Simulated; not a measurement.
```cif
data_ta2sno
_symmetry_space_group_name_H-M 'P 1'
_symmetry_Int_Tables_number 1
_cell_length_a 3.1975
_cell_length_b 3.1975
_cell_length_c 30.2888
_cell_angle_alpha 90.000
_cell_angle_beta 90.000
_cell_angle_gamma 120.000
_cell_volume 268.18
loop_
_atom_site_label
_atom_site_type_symbol
_atom_site_fract_x
_atom_site_fract_y
_atom_site_fract_z
_atom_site_occupancy
S1 S 0.33333 0.66667 0.28063 1
Ta2 Ta 0.66667 0.33333 0.33406 1
N3 N 0.00000 0.00000 0.37501 1
Ta4 Ta 0.33333 0.66667 0.41156 1
O5 O 0.66667 0.33333 0.44596 1
S6 S 0.66667 0.33333 0.55399 1
Ta7 Ta 0.00000 0.00000 0.60739 1
N8 N 0.33333 0.66667 0.64834 1
Ta9 Ta 0.66667 0.33333 0.68491 1
O10 O 0.00000 0.00000 0.71937 1
_calc_subject 'Simulated STM of Ta2NOS MXene, 2 layers, AB'
_calc_method 'plane-wave DFT, PBE-D4, built-in PAW; Tersoff-Hamann images (and 1 further level or step)'
_calc_program 'unnamed code'
_calc_settings_of_one_run 'cutoff 420 eV, 24×24×1 k-mesh, Fermi-Dirac occupations, smearing width 0.05 eV, surface Ta2NOS MXene, 2 layers, AB, biases (-1.2, -2, -2.8, 1.2, 2, 2.8) V, heights (2.5, 4) Å'
_calc_cost '4 runs, 4.6 min in all on 4 threads of Arm Neoverse V2, shared host (the runs of this entry)'
_calc_notes 'The program’s warnings: xc potential rough in thin density. The first relaxation ran with spin and lost its moment, and the later runs have none; other magnetic states were not tried. Spin-orbit coupling is left out, which matters for the bands of elements this heavy. The MXene’s terminations sit over the metal atoms of its far layer; the site over carbon or nitrogen, which some compounds prefer, was not run.'
_calc_work_function '5.02 eV'
_calc_filled_states_sample_bias_minus_1p2_v_setpoint_the_mean_density_at_2p5_a 'corrugation 0.38 Å, highest over O'
_calc_filled_states_sample_bias_minus_1p2_v_setpoint_the_mean_density_at_4_a 'corrugation 0.095 Å, highest over O'
_calc_filled_states_sample_bias_minus_2_v_setpoint_the_mean_density_at_2p5_a 'corrugation 0.36 Å, highest over O'
_calc_filled_states_sample_bias_minus_2_v_setpoint_the_mean_density_at_4_a 'corrugation 0.12 Å, highest over O'
_calc_filled_states_sample_bias_minus_2p8_v_setpoint_the_mean_density_at_2p5_a 'corrugation 0.37 Å, highest over O'
_calc_filled_states_sample_bias_minus_2p8_v_setpoint_the_mean_density_at_4_a 'corrugation 0.13 Å, highest over O'
_calc_empty_states_sample_bias_plus_1p2_v_setpoint_the_mean_density_at_2p5_a 'corrugation 0.42 Å, highest over Ta'
_calc_empty_states_sample_bias_plus_1p2_v_setpoint_the_mean_density_at_4_a 'corrugation 0.10 Å, highest over Ta'
_calc_empty_states_sample_bias_plus_2_v_setpoint_the_mean_density_at_2p5_a 'corrugation 0.34 Å, highest over Ta'
_calc_empty_states_sample_bias_plus_2_v_setpoint_the_mean_density_at_4_a 'corrugation 0.087 Å, highest over Ta'
_calc_empty_states_sample_bias_plus_2p8_v_setpoint_the_mean_density_at_2p5_a 'corrugation 0.28 Å, highest over Ta'
_calc_empty_states_sample_bias_plus_2p8_v_setpoint_the_mean_density_at_4_a 'corrugation 0.045 Å, highest over Ta'
```

[Logs are printed without paths, hosts, clocks, repeated set-up lines and the standing remarks that a program may print on its own settings, such as how far it seeks lower states.]

[Hosts, paths, dates, database ids (printed as entryN), source tags and the programs' standing remarks are cut or masked in the printed files.]
